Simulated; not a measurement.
**Bi on Au(111), bridge start, 2x2 cell: photoemission fingerprints**

What would XPS and UPS show for Bi on Au(111), bridge start, 2x2 cell?

Calculated with an electronic-structure code; DFT, PBE, plane-wave PAW, scalar-relativistic; PAW set soft_1, in the first sound run; inputs show where later runs differ.

**1. The structure**

The cell holds 4 atoms: 4 Au. Its edges and angles: a = 2.942 Å, b = 2.942 Å, c = 22.205 Å, α = 90.0°, β = 90.0°, γ = 60.0°. It derives from Au. Vacuum lies along c.

As a file:

```cif
data_structure
_symmetry_space_group_name_H-M 'P 1'
_symmetry_Int_Tables_number 1
_cell_length_a 2.9416
_cell_length_b 2.9416
_cell_length_c 22.2053
_cell_angle_alpha 90.000
_cell_angle_beta 90.000
_cell_angle_gamma 60.000
_cell_volume 166.40
loop_
_atom_site_label
_atom_site_type_symbol
_atom_site_fract_x
_atom_site_fract_y
_atom_site_fract_z
_atom_site_occupancy
Au1 Au 0.00000 0.00000 0.66224 1
Au2 Au 0.66667 0.66667 0.55408 1
Au3 Au 0.33333 0.33333 0.44592 1
Au4 Au 0.00000 0.00000 0.33776 1
```

**2. The clean face**

The clean face is the reference for what the added atoms change.

input.yaml reads:

```yaml
crystal:
  lattice:
    - [2.9415642097, 0.0, 0.0]
    - [1.4707821049, 2.5474693325, 0.0]
    - [0.0, 0.0, 22.2053313595]
  atoms:
    - { symbol: Au, position: [0.0, 0.0, 0.662243275] }
    - { symbol: Au, position: [0.666666667, 0.666666667, 0.554081092] }
    - { symbol: Au, position: [0.333333333, 0.333333333, 0.445918908] }
    - { symbol: Au, position: [0.0, 0.0, 0.337756725] }
kpoints:
  mp_grid: { grid: [18, 18, 1] }
scf:
  occupations: { method: fermi_dirac, width: 0.05 }
  n_extra_bands: 12
hamiltonian:
  xc: pbe
  pseudopotentials: { kind: paw, paw: { folder: soft_1 } }
output:
  forces: true
  write_potential: true
  volumetric_format: []
  dos:
    projected: true
    de: 0.05
    e_range: [-30, 12]
    method: { smearing: { sigma: 0.1, scheme: gaussian } }
efield:
  axis: 3
  dipole_correction: true
relax:
  f_tol: 0.03
  max_steps: 50
  constraints: [{ sites: [2, 3] }]
```

The run is started by

```console
$ dft run input.yaml --threads 8 --pin off --max-ram 40960MiB --backend cuda --events-out ev --progress --plain --runs-dir out
```

Numbers of over 12 decimals in the logs are rounded to 6 here.

Output:

```text
The last accepted step is kept in <dir> (removed where the run ends without a failure and the disk answers)
scf.n_extra_bands = 12 over 38 filled bands (N_el = 76.0): the run solves 50 bands
Engine: dft, aarch64-unknown-linux-gnu
Pseudopotentials: kind: paw
Pseudopotential: Au, paw, valence charge 19, recommended cutoff 420 eV (normal), soft_1/Au.paw
Functional definition: PBE
  parameter kappa = 0.804
  parameter beta = 0.066725
  exchange = pbe_x(kappa = kappa, mu = beta*pi^2/3)
  correlation = pbe_c(beta = beta)
[...]
Crystal: 4 atoms, lattice volume = 166.397 Å³
Basis set: ecut = 420 eV, 3207 PW (Γ), exchange–correlation on 40×40×300 points (8 copies of the dense FFT grid, shifted against one another)
Bands: 50, of which v1, the nominal top of the filled ones, is band 38 counted from 1 (37 counted from 0)
Symmetry: 6 space group operations
k-points: 37 of 324 (time reversal used)
Non-local potential: Au, projectors of the file, l = 0: 3, l = 1: 2, l = 2: 2, l = 3: 1
PAW form: soft (Blöchl's): semilocal exchange-correlation on the pseudo side does not see the compensation charge
PAW one-centre angular grid: Au, 590 points (default); XC on 64 Gauss nodes
Initial density: superposition of atomic densities (neutral atoms: chi_scale 0, normalization atom)
Initial wavefunctions: pseudopotential atomic-orbital guess
[...]
Functional: x = pbe(κ = 0.804, μ = 0.219515), c = pbe(β = 0.066725)
SCF iter   1: F=—  HF=-52605.106037 eV  |F-HF|=—  |Δ(HF+E_count)|=         —  Δρ=4.17e-2  dr2=3.61e0  ethr=3.10e-3  p=0.000 e·Å  D=1.78e-13 V/Å  ΔV_dip=-0.00 eV  dr2_dipole=3.05e-8  V_vac-E_F(+/−)=4.33/4.33 eV  ⟨swp⟩=7.5  Hψ=8170  notcnv=0  defer=69
efield: sawtooth ramp at fractional position 0.9500 (placed from the atoms, in the widest stretch of the axis that holds none; the zero of the levels goes with the place), width 0.1000; the density the first Hamiltonian is built on has a dipole p = 0.000 e·Å; the dipole correction subtracts the counter field D = 1.78e-13 V/Å, which shifts the + side's vacuum level by -0.00 eV against the − side's; the planar-averaged density in the ramp window peaks in size at 1.8e-5 e/Å³
preconditioner: auto → LDOS  [metal: Δε(μ)=0.057 eV  Ē_g=10.029 eV  σ=0.050 eV  W_gap=0.28  n_scr=16 (ndim 8)  ℏωp=19.1 eV  f_vac=0.527  D(μ)=1.26/eV (n_scr^D=8)  β→1.0]
SCF iter   2: F=—  HF=-52605.204106 eV  |F-HF|=—  |Δ(HF+E_count)|=   9.81e-2  Δρ=4.53e-2  dr2=3.21e0  ethr=3.10e-3  p=-0.000 e·Å  D=-4.46e-5 V/Å  ΔV_dip=0.00 eV  dr2_dipole=3.98e-7  V_vac-E_F(+/−)=5.77/5.77 eV  ⟨swp⟩=3.1  Hψ=4483  notcnv=0  defer=175
[...]
SCF iter   7: F=-52604.167274 eV  HF=-52604.167275 eV  |F-HF|=1.01e-6  |Δ(HF+E_count)|=   5.58e-6  Δρ=2.46e-5  dr2=2.07e-6  ethr=2.31e-8  p=-0.000 e·Å  D=-1.07e-7 V/Å  ΔV_dip=0.00 eV  dr2_dipole=6.61e-11  V_vac-E_F(+/−)=5.25/5.25 eV  ⟨swp⟩=19.1  Hψ=18644  notcnv=0
SCF 1 converged in 7 iterations: F = -52604.167274 eV  dr2 = 2.07e-6
  greatest PAW one-centre occupation: 1.000 electrons in one spin orbital (limit 2), on the Au atom at site 0 (counted from 0), in its partial waves of l = 0
relax step   1: F+E_penalty+E_count = -52604.16727428 eV  Δ(F+E_penalty+E_count) = +0.000e0 eV  max|allowed force component| = 1.497e-1 eV/Å  Δτ_max = 0.0000 Å  (7 SCF iters, dr2 threshold 2.25e-5 eV, accepted)
[...]
iter 1 solved again at ethr=9.72e-6 eV; its pass at ethr=3.10e-3 eV (dr2=7.39e-3 eV) is discarded
SCF iter   1: F=—  HF=-52604.165601 eV  |F-HF|=—  |Δ(HF+E_count)|=         —  Δρ=1.48e-3  dr2=7.73e-3  ethr=9.72e-6  p=-0.000 e·Å  D=-2.15e-7 V/Å  ΔV_dip=0.00 eV  dr2_dipole=2.31e-3  V_vac-E_F(+/−)=5.26/5.26 eV  ⟨swp⟩=2.6  Hψ=6158  notcnv=0  defer=181
efield: sawtooth ramp at fractional position 0.9500 (handed on by an earlier solve), width 0.1000; the density the first Hamiltonian is built on has a dipole p = -0.000 e·Å; the dipole correction subtracts the counter field D = -2.15e-7 V/Å, which shifts the + side's vacuum level by +0.00 eV against the − side's; the planar-averaged density in the ramp window peaks in size at 1.8e-5 e/Å³
[...]
SCF 2 converged in 5 iterations: F = -52604.166265 eV  dr2 = 1.36e-6
[...]
relax step   2: F+E_penalty+E_count = -52604.16626494 eV  Δ(F+E_penalty+E_count) = +1.009e-3 eV  max|allowed force component| = 1.870e-1 eV/Å  Δτ_max = 0.0552 Å  (5 SCF iters, dr2 threshold 1.40e-6 eV, rejected (line search))
[...]
SCF 3 converged in 6 iterations: F = -52604.168954 eV  dr2 = 3.86e-8
[...]
relax step   3: F+E_penalty+E_count = -52604.16895372 eV  Δ(F+E_penalty+E_count) = -1.679e-3 eV  max|allowed force component| = 3.324e-3 eV/Å  Δτ_max = 0.0228 Å  (6 SCF iters, accepted)
[...]
SCF converged after 6 iterations
Free energy (F): -52604.168954 eV
Harris-Foulkes:  -52604.168954 eV  (|F-HF|=2.00e-8)
Internal energy: -52604.153168 eV  (E = F + TS)
E sigma→0 (E₀):  -52604.161061 eV
Entropy (-TS):   -0.015786 eV (-3.947 meV/atom)
Fermi energy:    5.217616 eV
Dipole field:    D = -0.000554 V/Å  (p = -0.000509 e·Å, saw-weighted, corrected)
Work function:   Φ+ = 5.2625 eV   Φ− = 5.2502 eV
Levels:          The Fermi level and band energies are counted from a zero that moves with the ramp; work functions are not
--- Per-component energies (eV) ---
  E_band       = -1959.006671
  E_kinetic    = 2308.303215
  E_local      = -93278.538176  (includes V_loc(G=0)·N_el)
  E_nonlocal   = 392.822296
  E_hartree    = 45623.164731
  E_xc         = -858.034189
  E_vxc        = -1041.376298  (∫ρ·V_xc dr)
  E_paw        = -38927.319336  (= ΣΔE_a)
  E_vpaw       = -1586.523956  (= ΣTr[D̂ρ^β])
  E_aug_tail   = 0.006583  (compensation charges beyond the density's cutoff)
  E_efield     = 0.000000  (sawtooth field / dipole correction)
  E_vefield    = -0.000246  (∫n·V_field dr)
  E_ewald      = 32135.441709
  E_smearing   = -0.015786  (= −TS)
  E_closure    = 0.000000  (closes the sum)
  Σ components = -52604.168954   (vs F -52604.168954, Δ=0.00e0)
--- Forces (eV/Å), atoms counted from 1 ---
  atom   1  Au     0.00000000     0.00000000     0.00332441
  atom   2  Au     0.00000000     0.00000000     0.00056886
  atom   3  Au     0.00000000    -0.00000000     0.06458501
  atom   4  Au    -0.00000000    -0.00000000    -0.06846751
  max |Σ_I F_I| component: 1.08e-5 eV/Å
--- Band table (eV; the first three rows and the last of 37) ---
  k-point 0: bands = [... 34 lower, 2.5769, 3.0565, 3.0565, 3.3588, 3.3588, 4.2069, 5.6190, 9.8244, ... 8 higher]
  k-point 1: bands = [... 34 lower, 2.6524, 2.9281, 3.0547, 3.2584, 3.3622, 4.3918, 5.8780, 9.8721, ... 8 higher]
  k-point 2: bands = [... 34 lower, 2.5873, 2.7363, 3.0493, 3.2605, 3.3714, 4.7884, 6.5041, 10.0173, ... 8 higher]
  k-point 36: bands = [... 34 lower, 3.2227, 3.2244, 8.0187, 8.0225, 8.0640, 8.6475, 10.0054, 10.0102, ... 8 higher]
--- Relaxed structure (3 steps of the walk, 2 accepted, 0 SCFs on fresh bases) ---
  F+E_penalty+E_count = -52604.16895372 eV   max|allowed force component| = 3.324e-3 eV/Å
  atoms:
    - { symbol: Au, position: [0, 0, 0.662214] }
    - { symbol: Au, position: [0.666667, 0.666667, 0.553056] }
    - { symbol: Au, position: [0.333333, 0.333333, 0.445918908] }
    - { symbol: Au, position: [0.0, 0.0, 0.337757] }
```

It took 3.9 s on 1 × NVIDIA GB200 with 8 threads of Arm Neoverse V2, shared host; peak memory 1.2 GiB; 8.4 s of CPU time.

Relaxation path:

| step | energy less that of the first step (eV) | largest force component (eV/Å) |
| --- | --- | --- |
| 1 | 0.0000 | 0.1497 |
| 2 | 0.0010 | 0.1870 |
| 3 | -0.0017 | 0.0033 |

Relaxation step 2 was tried and not accepted.

Forces are held to the 6 operations that the run works with; a distortion that breaks them can't arise in this run.

The atoms that moved most (Å):

| atom | dx | dy | dz | length |
| --- | --- | --- | --- | --- |
| Au2 | 0.000 | 0.000 | -0.023 | 0.023 |

The relaxed structure:

```xyz
4
Lattice="2.9416 0.0000 0.0000 1.4708 2.5475 0.0000 0.0000 0.0000 22.2053" Properties=species:S:1:pos:R:3
Au    0.0000    0.0000   14.7047
Au    2.9416    1.6983   12.2808
Au    1.4708    0.8492    9.9018
Au    0.0000    0.0000    7.5000
```

This step gave:

```
free energy                                    : -52604.1690 eV
energy at zero smearing                        : -52604.1611 eV
smearing term TS                               : 0.01579 eV
Fermi energy                                   : 5.218 eV
symmetry operations                            : 6
zero of energy                                 : Fermi level
share of occupied states in no projected shell : 0.0117 of the occupied states in the window
DOS at the Fermi level                         : 2.047 states/eV/cell
work function, upper face                      : 5.263 eV
work function, lower face                      : 5.250 eV
```

The DOS has structure finer than the step of the table below, so its rows give means over 0.5 eV, whole bins alone (the curve runs from -10.5 to 9.62 eV). Peaks (eV: height): total -3.98: 13.4, -3.17: 10.2, -2.48: 11.8, -1.98: 13.5; Au 5d -3.98: 12.8, -3.17: 9.79, -2.48: 11.3, -1.98: 13.0; Au 6s -6.28: 1.51, 0.72: 1.37, 1.82: 1.58, 3.62: 1.35; Au 6p* 4.92: 2.70, 6.42: 2.89, 7.62: 3.59, 8.82: 3.50.

* holds the states left over by the projection beside any projected weight of its own. Table of DOS by E, zero at the Fermi level; means over each step; values in states/eV/cell:

| E (eV) | total | Au 5d | Au 6s | Au 6p* |
| --- | --- | --- | --- | --- |
| -9.5 | 0 | 0 | 0 | 0 |
| -9.0 | 0.0303 | 1.2e-4 | 0.0300 | 2.2e-4 |
| -8.5 | 0.237 | 0.00170 | 0.233 | 0.00211 |
| -8.0 | 0.284 | 0.00708 | 0.274 | 0.00327 |
| -7.5 | 0.519 | 0.0383 | 0.473 | 0.00742 |
| -7.0 | 0.718 | 0.110 | 0.597 | 0.0110 |
| -6.5 | 2.28 | 1.17 | 1.08 | 0.0224 |
| -6.0 | 4.89 | 3.74 | 1.11 | 0.0366 |
| -5.5 | 6.95 | 6.02 | 0.869 | 0.0568 |
| -5.0 | 6.41 | 6.05 | 0.290 | 0.0764 |
| -4.5 | 7.54 | 7.23 | 0.240 | 0.0782 |
| -4.0 | 11.6 | 11.1 | 0.364 | 0.131 |
| -3.5 | 9.27 | 8.69 | 0.449 | 0.134 |
| -3.0 | 8.96 | 8.59 | 0.263 | 0.104 |
| -2.5 | 10.1 | 9.70 | 0.325 | 0.0855 |
| -2.0 | 11.0 | 10.6 | 0.308 | 0.0599 |
| -1.5 | 4.13 | 3.70 | 0.386 | 0.0427 |
| -1.0 | 1.18 | 0.637 | 0.474 | 0.0675 |
| -0.5 | 1.09 | 0.440 | 0.540 | 0.112 |
| 0.0 | 1.42 | 0.459 | 0.711 | 0.248 |
| 0.5 | 1.19 | 0.289 | 0.628 | 0.277 |
| 1.0 | 1.44 | 0.284 | 0.722 | 0.432 |
| 1.5 | 1.04 | 0.144 | 0.475 | 0.424 |
| 2.0 | 1.67 | 0.216 | 0.829 | 0.624 |
| 2.5 | 0.858 | 0.0718 | 0.363 | 0.423 |
| 3.0 | 1.36 | 0.113 | 0.671 | 0.571 |
| 3.5 | 1.53 | 0.108 | 0.803 | 0.621 |
| 4.0 | 1.30 | 0.0681 | 0.575 | 0.653 |
| 4.5 | 1.44 | 0.0539 | 0.340 | 1.04 |
| 5.0 | 2.22 | 0.0530 | 0.301 | 1.86 |
| 5.5 | 1.79 | 0.0318 | 0.221 | 1.54 |
| 6.0 | 1.96 | 0.0280 | 0.215 | 1.72 |
| 6.5 | 2.70 | 0.0305 | 0.184 | 2.49 |
| 7.0 | 2.07 | 0.0149 | 0.0780 | 1.98 |
| 7.5 | 2.97 | 0.0230 | 0.121 | 2.82 |
| 8.0 | 2.12 | 0.0127 | 0.0649 | 2.04 |
| 8.5 | 2.71 | 0.0136 | 0.0578 | 2.63 |
| 9.0 | 2.99 | 0.0122 | 0.0407 | 2.94 |

This run's widths, added to any smearing of the DOS itself: Gaussian 0.45 eV, Lorentzian 0.2 eV plus 0.08 an eV of depth. Intensity against binding energy, zero at the Fermi level; values in % of the maximum within 13 eV:

| binding energy (eV) | 21.2 eV | 100 eV | 150 eV | 1486.7 eV | 8047.8 eV |
| --- | --- | --- | --- | --- | --- |
| -1.0 | 1.93 | 1.91 | 1.97 | 1.96 | 2.01 |
| -0.5 | 2.86 | 2.83 | 2.97 | 2.92 | 3.08 |
| 0.0 | 6.53 | 6.52 | 7.38 | 6.89 | 7.91 |
| 0.5 | 10.6 | 10.6 | 11.7 | 11.0 | 12.3 |
| 1.0 | 18.1 | 18.0 | 18.9 | 18.5 | 19.6 |
| 1.5 | 51.8 | 51.0 | 51.8 | 52.2 | 52.8 |
| 2.0 | 97.0 | 95.7 | 96.4 | 97.4 | 97.5 |
| 2.5 | 99.2 | 99.6 | 99.5 | 98.9 | 98.8 |
| 3.0 | 93.9 | 94.3 | 94.2 | 93.7 | 93.7 |
| 3.5 | 95.6 | 95.6 | 95.8 | 95.6 | 95.8 |
| 4.0 | 97.4 | 95.7 | 96.5 | 98.0 | 98.4 |
| 4.5 | 78.7 | 76.3 | 77.5 | 79.6 | 80.0 |
| 5.0 | 64.0 | 61.7 | 63.2 | 65.0 | 65.8 |
| 5.5 | 53.1 | 50.5 | 52.8 | 54.6 | 56.2 |
| 6.0 | 37.1 | 34.6 | 37.2 | 38.6 | 40.8 |
| 6.5 | 19.3 | 18.1 | 20.1 | 20.4 | 22.4 |
| 7.0 | 8.93 | 8.50 | 9.82 | 9.62 | 11.1 |
| 7.5 | 4.90 | 4.73 | 5.63 | 5.35 | 6.44 |
| 8.0 | 3.14 | 3.06 | 3.67 | 3.45 | 4.20 |
| 8.5 | 2.22 | 2.17 | 2.58 | 2.43 | 2.94 |
| 9.0 | 1.67 | 1.62 | 1.85 | 1.78 | 2.07 |
| 9.5 | 1.31 | 1.27 | 1.39 | 1.37 | 1.51 |
| 10.0 | 1.06 | 1.03 | 1.11 | 1.10 | 1.19 |

Maxima picked by a test of local sharpness, so broad peaks and shoulders can be missing; peaks within 0.45 eV of a curve's cut are left out. Valence peaks, by row:

| photon energy (eV) | binding energy (eV) | height (% of the maximum within 13 eV) | main shell | its share (%) |
| --- | --- | --- | --- | --- |
| 21.2 | 3.85 | 99.21 | Au 5d | 99.84 |
| 21.2 | 2.25 | 100 | Au 5d | 99.87 |
| 100 | 3.8 | 98.07 | Au 5d | 99.74 |
| 100 | 2.4 | 100 | Au 5d | 99.78 |
| 150 | 3.8 | 98.67 | Au 5d | 98.9 |
| 150 | 2.35 | 100 | Au 5d | 99.06 |
| 1487 | 3.85 | 99.61 | Au 5d | 99.52 |
| 1487 | 2.2 | 100 | Au 5d | 99.6 |
| 8048 | 3.85 | 99.91 | Au 5d | 98.5 |
| 8048 | 2.2 | 100 | Au 5d | 98.73 |

The planar mean, electrostatic potential oscillates, so the rows of the table below give means over windows of 1 Å about each position, cut where the curve ends. Its maxima inside the range that stand out by 2 % of the span (Å: eV): 8.7: 1.02, 11.1: 0.831, 13.5: 1.18. Its minima: 7.5: -15.4, 9.9: -15.7, 12.3: -15.7, 14.7: -15.4.

From the Fermi level. The planar mean, electrostatic potential by z; means over each step:

| z (Å) | planar mean, electrostatic potential (eV) |
| --- | --- |
| 0 | 5.26 |
| 1 | 5.25 |
| 2 | 5.25 |
| 3 | 5.25 |
| 4 | 5.24 |
| 5 | 5.17 |
| 6 | 3.92 |
| 7 | -8.69 |
| 8 | -8.93 |
| 9 | -3.22 |
| 10 | -13.6 |
| 11 | -1.73 |
| 12 | -12.1 |
| 13 | -5.73 |
| 14 | -5.68 |
| 15 | -11.6 |
| 16 | 2.75 |
| 17 | 5.12 |
| 18 | 5.25 |
| 19 | 5.26 |
| 20 | 5.26 |
| 21 | 5.26 |
| 22 | 5.26 |

Recipe: projected DOS times atomic cross section and asymmetry factor (unpolarised light, 45° from the beam), occupied states only, Fermi edge at 300 K, a Lorentzian width of 0.2 eV growing by 0.08 eV per eV of binding energy, and a resolution of 0.45 eV. Each atom is damped by exp[−depth/(λ cos θ)], θ = 45° from the normal, λ from the universal curve. Curves are cut 10 eV under the photon energy, above any shell that the free atom's threshold puts out of reach, or at the lower edge of the window: 10.5 eV at 21.2 eV, 10.5 eV at 100 eV, 10.5 eV at 150 eV, 10.5 eV at 1486.7 eV and 10.5 eV at 8047.8 eV. Matrix elements of the solid and inelastic losses aren't modelled, nor non-dipole terms, which matter above 3 keV.

How the area divides among the shells (%):

| shell | 21.2 eV | 100 eV | 150 eV | 1486.7 eV | 8047.8 eV |
| --- | --- | --- | --- | --- | --- |
| Au 6s | 0.3 | 0.6 | 2.6 | 1.1 | 3.6 |
| Au 5d | 99.7 | 99.4 | 97.3 | 98.8 | 96.3 |

Cross sections used, in Mb an electron:

| shell | 21.2 eV | 100 eV | 150 eV | 1486.7 eV | 8047.8 eV |
| --- | --- | --- | --- | --- | --- |
| Au 6s | 0.081 | 0.0087 | 0.0060 | 2.8e-4 | 1.5e-5 |
| Au 5d | 3.0 | 0.18 | 0.027 | 0.0024 | 3.9e-5 |

At the Fermi level the DOS is 2.05 states/eV a cell.

(Part 1 of 4 ends here.)

[Logs are printed without paths, hosts, clocks, repeated set-up lines and the standing remarks that a program may print on its own settings, such as how far it seeks lower states.]

[Hosts, paths, dates, database ids (printed as entryN), source tags and the programs' standing remarks are cut or masked in the printed files.]

[Maps of the electrostatic potential energy from the program leave out the sawtooth potential of an applied field or a dipole correction, so their vacuum need not be flat; work functions include it.]
